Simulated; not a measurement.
# Simulated STM of Fe monolayer on Pt(111), started ferromagnetic, part 3 of 4

What would an STM show on Fe monolayer on Pt(111), started ferromagnetic at several biases?

Plane-wave DFT, PBE, built-in PAW (the session's first sound run).

So far. Step 2 (Relaxing the slab): The work function of the upper face is 4.54 eV.

## (3) Band densities for the images (continued)

Level of this step: plane-wave DFT, PBE, built-in PAW; Tersoff-Hamann images.

Band density in the ca plane at fractional y = 0.000, with atoms of Pt and Fe within 0.2 Å of it.

Values in Å⁻³, 8 rows by 16 columns, each cell a mean:
```
0.01 0.03 0.14 0.04 0.01 0.00 0.00 0.01 0.05 0.20 0.01 0.00 0.00 0.00 0.00 0.00
0.04 0.01 0.02 0.01 0.03 0.02 0.01 0.03 0.01 0.02 0.01 0.00 0.00 0.00 0.00 0.00
0.03 0.01 0.04 0.01 0.02 0.01 0.01 0.02 0.01 0.04 0.01 0.00 0.00 0.00 0.00 0.00
0.00 0.04 0.16 0.04 0.00 0.00 0.00 0.00 0.06 0.30 0.01 0.00 0.00 0.00 0.00 0.00
0.01 0.03 0.14 0.04 0.01 0.00 0.00 0.01 0.05 0.20 0.01 0.00 0.00 0.00 0.00 0.00
0.04 0.01 0.02 0.01 0.03 0.02 0.01 0.03 0.01 0.02 0.01 0.00 0.00 0.00 0.00 0.00
0.03 0.01 0.04 0.01 0.02 0.01 0.01 0.02 0.01 0.04 0.01 0.00 0.00 0.00 0.00 0.00
0.00 0.04 0.16 0.04 0.00 0.00 0.00 0.00 0.06 0.30 0.01 0.00 0.00 0.00 0.00 0.00
```
Columns run along c (16.0 Å, from fractional 0.33 to 0.94 of the cell), rows up along a (5.5 Å). Atoms in or near the plane, at fractional coordinates: Pt at (0.41, 0.00), Pt at (0.41, 0.50), Fe at (0.68, 0.00), Fe at (0.68, 0.50).

Band density in the ca plane at fractional y = 0.000, with atoms of Pt and Fe within 0.2 Å of it.

Values in units of 1e-1 Å⁻³, 8 rows by 16 columns, each cell a mean:
```
0.2 0.9 3.8 1.0 0.2 0.1 0.1 0.2 1.1 4.6 0.2 0.0 0.0 0.0 0.0 0.0
1.1 0.2 0.5 0.2 0.9 0.6 0.4 0.8 0.2 0.5 0.2 0.0 0.0 0.0 0.0 0.0
0.8 0.3 1.2 0.3 0.7 0.5 0.3 0.6 0.3 0.8 0.2 0.0 0.0 0.0 0.0 0.0
0.1 1.0 4.4 1.1 0.1 0.1 0.1 0.1 1.4 7.1 0.2 0.0 0.0 0.0 0.0 0.0
0.2 0.9 3.8 1.0 0.2 0.1 0.1 0.2 1.1 4.6 0.2 0.0 0.0 0.0 0.0 0.0
1.1 0.2 0.5 0.2 0.9 0.6 0.4 0.8 0.2 0.5 0.2 0.0 0.0 0.0 0.0 0.0
0.8 0.3 1.2 0.3 0.7 0.5 0.3 0.6 0.3 0.8 0.2 0.0 0.0 0.0 0.0 0.0
0.1 1.0 4.4 1.1 0.1 0.1 0.1 0.1 1.4 7.1 0.2 0.0 0.0 0.0 0.0 0.0
```
Columns run along c (16.0 Å, from fractional 0.33 to 0.94 of the cell), rows up along a (5.5 Å). Atoms in or near the plane, at fractional coordinates: Pt at (0.41, 0.00), Pt at (0.41, 0.50), Fe at (0.68, 0.00), Fe at (0.68, 0.50).

By hand: a state at energy E under a flat barrier decays with κ = 0.512 √(barrier in eV) Å⁻¹. For the window at +0.2 V the mean barrier is 4.52 − (+0.10) = 4.42 eV, so κ = 1.08 Å⁻¹ for states at the zone centre; the fit gives 1.07 Å⁻¹. The two agree.

Over the biases and setpoints the corrugation runs from 0.0016 to 0.15 Å.

## (4) Another functional: hamiltonian.xc = "lda"

This step: plane-wave DFT, LDA, built-in PAW; Tersoff-Hamann images, but for the change named below.

The geometry is kept and the functional is LDA; other changes against the main runs: but for the change named below files.

input.yaml

```yaml
crystal:
  lattice:
    - [5.5437171645, 0.0, 0.0]
    - [1.3859292911, 2.4004999479, 0.0]
    - [0.0, 0.0, 26.012913167]
  atoms:
    - { symbol: Pt, position: [0.33333333, 0.66666667, 0.3267607878] }
    - { symbol: Pt, position: [0.83333333, 0.66666667, 0.3267607878] }
    - { symbol: Pt, position: [0.0, 0.0, 0.4137642326] }
    - { symbol: Pt, position: [0.5, 0.0, 0.4137642326] }
    - { symbol: Pt, position: [0.1663062304, 0.3328305351, 0.5035615524] }
    - { symbol: Pt, position: [0.6663062304, 0.3328305351, 0.5035615524] }
    - { symbol: Pt, position: [0.3321606298, 0.6683710021, 0.5957649384] }
    - { symbol: Pt, position: [0.8321606298, 0.6683710021, 0.5957649384] }
    - { symbol: Fe, position: [-0.0011621875, 0.0015771642, 0.6753638743], spin: 3.0 }
    - { symbol: Fe, position: [0.4988378125, 0.0015771642, 0.6753638743], spin: 3.0 }
magnetization:
  spin_polarized: true
kpoints:
  mp_grid: { grid: [12, 24, 1] }
hamiltonian:
  xc: lda
scf:
  occupations: { method: fermi_dirac, width: 0.05 }
  convergence: { dr2_threshold: 1.0e-09 }
  n_extra_bands: 22
efield:
  axis: 3
  dipole_correction: true
  ramp_position: 0.97
  ramp_width: 0.06
output:
  band_densities: [{ e_range: [-0.7, 0] }, { e_range: [0, 0.7] }]
  write_potential: true
  write_density: true
  volumetric_format: npy
```

On the command line:

```bash
> dft run input.yaml --threads 4 --pin off --max-ram 12288MiB --backend cpu --events-out ev --progress --plain --runs-dir out
```

Numbers of over 12 decimals in the logs are rounded to 6 here.

The program printed:

```text
[...]
Crystal: 10 atoms, lattice volume = 346.172 Å³
Basis set: ecut = 420 eV, 6807 PW (Γ)
Bands: 110, of which v1, the nominal top of the filled ones, is band 88 counted from 1 (87 counted from 0)
Symmetry: 2 space group operations
k-points: 146 of 288 (time reversal used)
[...]
Starting moments: Σ|m| = 6 μB on 2 of 10 sites
[...]
SCF iter   1: F=—  HF=-106798.474059 eV  |F-HF|=—  |Δ(HF+E_count)|=         —  Δρ=4.04e-2 (↑3.53e-2 ↓4.04e-2)  dr2=8.72e1  dr2_m=1.29e-1  M=5.452 μB ∫|m|=5.762 μB  β_m=1.00  ethr=3.10e-3  p=0.000 e·Å  D=9.33e-7 V/Å  ΔV_dip=-0.00 eV  dr2_dipole=2.51e1  V_vac-E_F(+/−)=5.12/5.12 eV  ⟨swp⟩=7.7  Hψ=136945  notcnv=0  defer=626
[...]
SCF iter  24: F=-106795.315616 eV  HF=-106795.315616 eV  |F-HF|=4.37e-11  |Δ(HF+E_count)|=  1.02e-10  Δρ=5.46e-8 (↑4.74e-8 ↓5.46e-8)  dr2=2.44e-11  dr2_m=3.15e-12  M=6.411 μB ∫|m|=6.823 μB  ethr=1.00e-12  p=0.093 e·Å  D=4.87e-2 V/Å  ΔV_dip=-1.27 eV  dr2_dipole=8.54e-13  V_vac-E_F(+/−)=4.84/6.11 eV  ⟨swp⟩=2.5  Hψ=75034  notcnv=0
SCF 1 converged in 24 iterations: F = -106795.315616 eV  dr2 = 2.44e-11
[...]
SCF converged after 24 iterations
Magnetization: 6.4110 μB (91.2055 up, 84.7945 down)
Absolute magnetization: 6.8234 μB (∫|ρ↑−ρ↓|, with the PAW one-centre terms)
[...]
Per-site moments (μB) at R_I (Å): [(-0.020005, 1.143392), (-0.020005, 1.143392), (-0.027783, 1.143392), (-0.027783, 1.143392), (0.00744654, 1.143392), (0.00744654, 1.143392), (0.251992, 1.079430), (0.251992, 1.079430), (2.944241, 1.079430), (2.944241, 1.079430)]
Free energy (F): -106795.315616 eV
[...]
Internal energy: -106795.167001 eV  (E = F + TS)
E sigma→0 (E₀):  -106795.241309 eV
Entropy (-TS):   -0.148616 eV (-14.862 meV/atom)
Fermi energy:    6.062893 eV
Dipole field:    D = 0.048690 V/Å  (p = 0.093147 e·Å, saw-weighted, corrected)
Work function:   Φ+ = 4.8433 eV   Φ− = 6.1098 eV
[...]
--- Band table (eV; the first three rows and the last of 292) ---
  k-point 0 ↑: bands = [... 84 lower, 5.4375, 5.4422, 5.5902, 5.7775, 5.8957, 6.0068, 6.0093, 6.1820, ... 18 higher]
  k-point 1 ↑: bands = [... 84 lower, 5.2108, 5.4402, 5.6129, 5.6395, 5.8356, 5.9749, 5.9796, 6.0110, ... 18 higher]
  k-point 2 ↑: bands = [... 84 lower, 5.1009, 5.2319, 5.4467, 5.5223, 5.5895, 5.7248, 5.9284, 6.0196, ... 18 higher]
  k-point 145 ↓: bands = [... 84 lower, 6.6988, 6.6988, 6.9313, 6.9313, 7.2139, 7.2139, 8.1705, 8.1705, ... 18 higher]
--- Band densities, each state counted as filled ---
  window                                       electrons  max residual (eV)  cut levels
  e_range: [-0.7, 0]                 5.295139 + 6.930556             3.0e-6           0
  e_range: [0, 0.7]                  2.597222 + 3.954861             4.7e-4           0
```

The job ended after 16 min (4 threads of Arm Neoverse V1, shared host; peak memory 9.3 GiB).

Numbers from this step:

- energy at zero smearing: -106795.2413 eV
- total moment: 6.411 μB
- work function, upper face: 4.843 eV
- work function, lower face: 6.110 eV
- dipole along the normal: 0.09315 e·Å
- decay constant at -0.7 V: 1.244 Å⁻¹
- decay constant at +0.7 V: 1.111 Å⁻¹
- step between the vacuum levels: -1.267 eV

Tip height over the top atom over a1 and a2. Constant current at the density 3.224e-04 e/Å^3, sample bias -0.7 V.

Ten even steps from '0' (2.954 Å) to '9' (3.023 Å):
```
00257886410025788641
01257887520125788752
21257898632125789863
32357898753235789875
43457899864345789986
54457899875445789987
76567899987656789998
77677899987767789998
87778899988777889998
88888888888888888888
88888888888888888888
78888877777888887777
77888876667788887666
57888875555788887555
46788865434678886543
34688864323468886432
23578864212357886421
02478874200247887420
01468875200146887520
01357875300135787530
```
Columns: a1 from 0 to 0.95; rows upwards: a2 from 0 to 0.95.

Tip height over the top atom over a1 and a2. Constant current at the density 3.226e-04 e/Å^3, sample bias -0.7 V, tip polarisation 0.4 along the up spin.

Values in Å, 12 rows by 16 columns, each cell a mean:
```
2.984 2.987 2.994 3.002 3.006 3.004 2.997 2.989 2.984 2.987 2.994 3.002 3.006 3.004 2.997 2.989
2.988 2.988 2.994 3.001 3.007 3.007 3.001 2.994 2.988 2.988 2.994 3.001 3.007 3.007 3.001 2.994
2.993 2.991 2.995 3.001 3.007 3.008 3.005 2.999 2.993 2.991 2.995 3.001 3.007 3.008 3.005 2.999
2.999 2.996 2.998 3.002 3.007 3.009 3.008 3.005 2.999 2.996 2.998 3.002 3.007 3.009 3.008 3.005
3.003 3.000 3.001 3.003 3.007 3.009 3.008 3.006 3.003 3.000 3.001 3.003 3.007 3.009 3.008 3.006
3.005 3.004 3.003 3.004 3.006 3.007 3.007 3.007 3.005 3.004 3.003 3.004 3.006 3.007 3.007 3.007
3.004 3.005 3.005 3.005 3.005 3.004 3.004 3.004 3.004 3.005 3.005 3.005 3.005 3.004 3.004 3.004
3.001 3.004 3.006 3.005 3.004 3.001 2.999 2.999 3.001 3.004 3.006 3.005 3.004 3.001 2.999 2.999
2.997 3.001 3.004 3.005 3.003 2.999 2.995 2.994 2.997 3.001 3.004 3.005 3.003 2.999 2.995 2.994
2.991 2.996 3.002 3.005 3.003 2.998 2.992 2.989 2.991 2.996 3.002 3.005 3.003 2.998 2.992 2.989
2.986 2.992 2.999 3.004 3.004 2.999 2.991 2.986 2.986 2.992 2.999 3.004 3.004 2.999 2.991 2.986
2.984 2.988 2.996 3.003 3.005 3.000 2.993 2.986 2.984 2.988 2.996 3.003 3.005 3.000 2.993 2.986
```
Columns: a1 from 0 to 0.95; rows upwards: a2 from 0 to 0.95.

Tip height over the top atom over a1 and a2. Constant current at the density 7.286e-04 e/Å^3, sample bias +0.7 V.

Ten even steps from '0' (2.988 Å) to '9' (3.020 Å):
```
99752113689975211368
99752113579975211357
88753102468875310246
77753101357775310135
56653100245665310024
45542100124554210012
34432100013443210001
23332100012333210001
12221100011222110001
11111111111111111111
11111112211111111221
21000123332100012333
32100123443210012344
43100134554310013455
54210135665421013566
75310135777531013577
86421135788642113578
97531135799753113579
98631125799863112579
99742124799974212479
```
Columns: a1 from 0 to 0.95; rows upwards: a2 from 0 to 0.95.

Tip height over the top atom over a1 and a2. Constant current at the density 5.769e-04 e/Å^3, sample bias +0.7 V, tip polarisation 0.4 along the up spin.

Values in Å, 12 rows by 16 columns, each cell a mean:
```
3.019 3.016 3.008 2.998 2.993 2.996 3.004 3.013 3.019 3.016 3.008 2.998 2.993 2.996 3.004 3.013
3.015 3.015 3.008 2.999 2.992 2.993 2.999 3.008 3.015 3.015 3.008 2.999 2.992 2.993 2.999 3.008
3.009 3.011 3.007 2.999 2.991 2.990 2.994 3.002 3.009 3.011 3.007 2.999 2.991 2.990 2.994 3.002
3.002 3.004 3.003 2.998 2.991 2.989 2.991 2.995 3.002 3.004 3.003 2.998 2.991 2.989 2.991 2.995
2.996 2.998 2.998 2.996 2.992 2.990 2.990 2.992 2.996 2.998 2.998 2.996 2.992 2.990 2.990 2.992
2.993 2.994 2.994 2.993 2.993 2.992 2.991 2.992 2.993 2.994 2.994 2.993 2.993 2.992 2.991 2.992
2.994 2.992 2.991 2.991 2.993 2.995 2.996 2.996 2.994 2.992 2.991 2.991 2.993 2.995 2.996 2.996
2.998 2.994 2.990 2.990 2.994 2.998 3.001 3.002 2.998 2.994 2.990 2.990 2.994 2.998 3.001 3.002
3.004 2.998 2.992 2.990 2.994 3.001 3.006 3.008 3.004 2.998 2.992 2.990 2.994 3.001 3.006 3.008
3.012 3.005 2.996 2.992 2.994 3.002 3.009 3.014 3.012 3.005 2.996 2.992 2.994 3.002 3.009 3.014
3.017 3.010 3.001 2.994 2.994 3.001 3.010 3.017 3.017 3.010 3.001 2.994 2.994 3.001 3.010 3.017
3.020 3.014 3.005 2.996 2.994 2.999 3.009 3.017 3.020 3.014 3.005 2.996 2.994 2.999 3.009 3.017
```
Columns: a1 from 0 to 0.95; rows upwards: a2 from 0 to 0.95.

Site moment by atom:

```
atom  site moment (μB)
 Pt1             -0.02
 Pt2             -0.02
 Pt3             -0.03
 Pt4             -0.03
 Pt5              0.01
 Pt6              0.01
 Pt7              0.25
 Pt8              0.25
 Fe9              2.94
Fe10              2.94
```

The work function comes to 4.84 eV, +0.32 eV from the first level.

## (5) Another functional: hamiltonian.xc = "rpbe"

This step: plane-wave DFT, RPBE, built-in PAW; Tersoff-Hamann images, but for the change named below.

The geometry is kept and the functional is RPBE; other changes against the main runs: but for the change named below files.

input.yaml: that of step 4 with these lines changed.

```diff
@@ -21,3 +21,3 @@
 hamiltonian:
-  xc: lda
+  xc: rpbe
 scf:
```

The program printed:

```text
[...]
Crystal: 10 atoms, lattice volume = 346.172 Å³
Basis set: ecut = 420 eV, 6807 PW (Γ)
Bands: 110, of which v1, the nominal top of the filled ones, is band 88 counted from 1 (87 counted from 0)
Symmetry: 2 space group operations
k-points: 146 of 288 (time reversal used)
[...]
Starting moments: Σ|m| = 6 μB on 2 of 10 sites
[...]
SCF iter   1: F=—  HF=-109264.221619 eV  |F-HF|=—  |Δ(HF+E_count)|=         —  Δρ=3.62e-2 (↑3.32e-2 ↓3.62e-2)  dr2=7.53e1  dr2_m=1.26e-1  M=5.634 μB ∫|m|=6.013 μB  β_m=1.00  ethr=3.10e-3  p=0.000 e·Å  D=9.33e-7 V/Å  ΔV_dip=-0.00 eV  dr2_dipole=2.19e1  V_vac-E_F(+/−)=4.78/4.78 eV  ⟨swp⟩=7.5  Hψ=132283  notcnv=0  defer=574
[...]
SCF iter  19: F=-109262.454040 eV  HF=-109262.454040 eV  |F-HF|=1.16e-9  |Δ(HF+E_count)|=  7.28e-11  Δρ=1.45e-7 (↑4.29e-8 ↓1.45e-7)  dr2=7.18e-10  dr2_m=1.60e-11  M=6.542 μB ∫|m|=7.179 μB  ethr=1.00e-12  p=0.087 e·Å  D=4.53e-2 V/Å  ΔV_dip=-1.18 eV  dr2_dipole=3.00e-10  V_vac-E_F(+/−)=4.38/5.56 eV  ⟨swp⟩=11.4  Hψ=111738  notcnv=0
SCF 1 converged in 19 iterations: F = -109262.454040 eV  dr2 = 7.18e-10
[...]
SCF converged after 19 iterations
Magnetization: 6.5423 μB (91.2712 up, 84.7288 down)
Absolute magnetization: 7.1799 μB (∫|ρ↑−ρ↓|, with the PAW one-centre terms)
[...]
Per-site moments (μB) at R_I (Å): [(-0.019446, 1.143392), (-0.019446, 1.143392), (-0.027015, 1.143392), (-0.027015, 1.143392), (0.013520, 1.143392), (0.013520, 1.143392), (0.272732, 1.079430), (0.272732, 1.079430), (3.054323, 1.079430), (3.054323, 1.079430)]
Free energy (F): -109262.454040 eV
[...]
Internal energy: -109262.319709 eV  (E = F + TS)
E sigma→0 (E₀):  -109262.386874 eV
Entropy (-TS):   -0.134332 eV (-13.433 meV/atom)
Fermi energy:    6.555515 eV
Dipole field:    D = 0.045277 V/Å  (p = 0.086619 e·Å, saw-weighted, corrected)
Work function:   Φ+ = 4.3799 eV   Φ− = 5.5577 eV
[...]
--- Band table (eV; the first three rows and the last of 292) ---
  k-point 0 ↑: bands = [... 84 lower, 5.8812, 5.8863, 6.1249, 6.2335, 6.3594, 6.4845, 6.4869, 6.6398, ... 18 higher]
  k-point 1 ↑: bands = [... 84 lower, 5.6996, 5.8837, 6.0612, 6.1415, 6.3030, 6.4653, 6.4699, 6.4886, ... 18 higher]
  k-point 2 ↑: bands = [... 84 lower, 5.5154, 5.6404, 5.8891, 6.0196, 6.0491, 6.1925, 6.4239, 6.4969, ... 18 higher]
  k-point 145 ↓: bands = [... 84 lower, 7.2529, 7.2529, 7.4570, 7.4570, 7.8777, 7.8777, 8.7069, 8.7069, ... 18 higher]
--- Band densities, each state counted as filled ---
  window                                       electrons  max residual (eV)  cut levels
  e_range: [-0.7, 0]                 5.163194 + 6.562500             2.8e-6           0
  e_range: [0, 0.7]                  2.472222 + 3.760417             4.8e-4           0
```

The job ended after 12 min (4 threads; peak memory 9.4 GiB).

This step gave:

```
energy at zero smearing        : -109262.3869 eV
total moment                   : 6.542 μB
work function, upper face      : 4.380 eV
work function, lower face      : 5.558 eV
dipole along the normal        : 0.08662 e·Å
decay constant at -0.7 V       : 1.164 Å⁻¹
decay constant at +0.7 V       : 1.019 Å⁻¹
step between the vacuum levels : -1.178 eV
```

Tip height over the top atom over a1 and a2. Constant current at the density 3.224e-04 e/Å^3, sample bias -0.7 V.

Ten even steps from '0' (2.935 Å) to '9' (3.029 Å):
```
00257886410025788641
01257987520125798752
21257998642125799864
32357999753235799975
43457999864345799986
65567999976556799997
76667999987666799998
87778999988777899998
88788899998878889999
88888889988888888998
88998888888899888888
88999887778899988777
78999876667899987666
67899876556789987655
46799875444679987544
35789875323578987532
23688875212368887521
02578875200257887520
01468875200146887520
01368886300136888630
```
Columns: a1 from 0 to 0.95; rows upwards: a2 from 0 to 0.95.

Tip height over the top atom over a1 and a2. Constant current at the density 3.344e-04 e/Å^3, sample bias -0.7 V, tip polarisation 0.4 along the up spin.

Ten even steps from '0' (2.976 Å) to '9' (3.012 Å):
```
00257886410025788641
11257887521125788752
11257898631125789863
32357898753235789875
43457999864345799986
55567899875556789987
66567899986656789998
87678899988767889998
88778899998877889999
88888888888888888888
88888888888888888888
88888877778888887777
68898876666889887666
57888875555788887555
46788865434678886543
35688865323568886532
13578864211357886421
12578875211257887521
01468875200146887520
01368885310136888531
```
Columns: a1 from 0 to 0.95; rows upwards: a2 from 0 to 0.95.

Tip height over the top atom over a1 and a2. Constant current at the density 7.634e-04 e/Å^3, sample bias +0.7 V.

Ten even steps from '_' (2.992 Å) to '@' (3.007 Å):
```
@@@@@@##==--==++##@@@@@@@@##==--==++##@@
@@@@@@##++====++##@@@@@@@@##++====++##@@
@@@@@@##++====++**%%@@@@@@##++====++**%%
%%%%%%##++======++##%%%%%%##++======++##
########++======++**########++======++**
********++========++********++========++
++++++++============++++++++============
========================================
----::------========----::------========
--::::::::--========--::::::::--========
--::......::==++++==--::......::==++++==
==::____..::==++++++==::____..::==++++++
++--..____::==++****++--..____::==++****
**==::____::==**####**==::____::==**####
##++::..__::==**%%%%##++::..__::==**%%%%
%%**==::__::==**%%@@%%**==::__::==**%%@@
@@##++--..::==##%%@@@@##++--..::==##%%@@
@@%%**==::::==**%%@@@@%%**==::::==**%%@@
@@@@##++--::==**%%@@@@@@##++--::==**%%@@
@@@@%%**==--==**%%@@@@@@%%**==--==**%%@@
```
Columns: a1 from 0 to 0.95; rows upwards: a2 from 0 to 0.95.

Tip height over the top atom over a1 and a2. Constant current at the density 6.171e-04 e/Å^3, sample bias +0.7 V, tip polarisation 0.4 along the up spin.

Ten even steps from '0' (2.990 Å) to '9' (3.013 Å):
```
99863224799986322479
99863224689986322468
89864223578986422357
78764223467876422346
67664322356766432235
56653222335665322233
34443221233444322123
33333222223333322222
22222222222222222222
21111223322111122332
21000133332100013333
31000134443100013444
32000134553200013455
53100135665310013566
64200135776420013577
76310136787631013678
87420136898742013689
98631136899863113689
99642135899964213589
99753235799975323579
```
Columns: a1 from 0 to 0.95; rows upwards: a2 from 0 to 0.95.

Site moment by atom:

```
atom  site moment (μB)
 Pt1             -0.02
 Pt2             -0.02
 Pt3             -0.03
 Pt4             -0.03
 Pt5              0.01
 Pt6              0.01
 Pt7              0.27
 Pt8              0.27
 Fe9              3.05
Fe10              3.05
```

The work function comes to 4.38 eV, -0.14 eV from the first level.

[end of part 3 of 4]

[Logs are printed without paths, hosts, clocks, repeated set-up lines and the standing remarks that a program may print on its own settings, such as how far it seeks lower states.]

[Hosts, paths, dates, database ids (printed as entryN), source tags and the programs' standing remarks are cut or masked in the printed files.]
